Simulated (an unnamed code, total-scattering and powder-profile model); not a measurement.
# Cell from a noisy scan: Mg2MnCdN

Simulated profile: kinematic lines, pseudo-Voigt shape with a Gaussian part from the instrument and a Lorentzian part 0.9λ/(D cos θ) + 4ε tan θ from the sample; no absorption or asymmetry.

Set-up: Co Kα1+Kα2 X-rays, λ = 1.789 Å (Kα1); 10° to 110° in steps of 0.01°; instrument width H² = U tan²θ + V tan θ + W with U = 0.0153, V = -0.0071, W = 0.0106 deg²; strongest peak 100000 counts, Poisson noise, background 5 % of it at low angle. The phase is pure Mg2MnCdN. A made-up structure: cell and coordinates come from a PBE relaxation of a made-up starting structure. Peaks picked from the smoothed scan:

```
 2θ (°)  height  FWHM (°)
 20.948    39.5     0.408
 24.814    25.8     0.408
 32.699     9.0     0.402
 35.381    33.2     0.429
 41.476   100.0     0.452
 42.632    32.0     0.325
 49.976     8.0     0.249
 50.900    31.9     0.475
 55.627    10.3     0.345
 56.560    14.1     0.519
 57.408     4.9     0.264
 61.831     2.8     0.504
 66.075     1.5     0.417
 68.499    20.3     0.542
 71.787     1.0     0.530
 74.829     7.6     0.577
 77.253    10.7     0.586
 78.720     2.9     0.423
 85.579     2.8     0.603
 89.380    13.4     1.299
 90.106     9.1     0.228
 93.238     2.5     0.645
100.749     3.4     0.859
103.949     1.6     0.742
109.418     1.0     0.573
```

Picked widths are read at half the prominence, so those of peaks with close neighbours or at the end of the range are artefacts. Each line has a Kα2 partner, which isn't picked apart here.

Q: What cell do the peaks give, and how far can it be trusted?

On tetragonal axes (1/d² = (h² + k²)/a² + l²/c²) the peaks free of neighbours at other d are 20.948° = 001, 24.814° = 100, 32.699° = 101, 35.381° = 110, 41.476° = 111, 42.632° = 002, 61.831° = 211, 68.499° = 202, 77.253° = 113, 78.720° = 221, 85.579° = 310. Least squares on the picked positions gives a = 4.1637 Å, c = 4.9210 Å, r.m.s. 0.0084° in 2θ. The other picked peaks are weak, overlap or lie at the end of the range, and are left out of the fit. Where Kα1 and Kα2 aren't resolved the maximum lies above the Kα1 position, which biases the cell low.

The simulation used a = 4.1657 Å, c = 4.9242 Å in P4/mmm, with crystallites of 25 nm; 34 lines above 0.2 % of the strongest lie in the range and 25 maxima were picked. The fitted edges miss the true ones by up to 0.0033 Å.

In the true structure no condition holds for general hkl: the lattice is primitive. The space group sets no further condition on zones or rows. Absences alone leave P4, P-4, P4/m, P422, P4mm, P-42m, P-4m2 and P4/mmm; intensities must choose among them.

Run time: 33 s on 4 threads of Arm Neoverse V2, shared host (unnamed code, cell relaxation, PBE, spin-polarised, Mg2MnCdN, 5 atoms, k-mesh 6×6×6, cutoff 420 eV).

[Logs are printed without paths, hosts, clocks, repeated set-up lines and the standing remarks that a program may print on its own settings, such as how far it seeks lower states.]

[A formula made up here can match a known compound.]
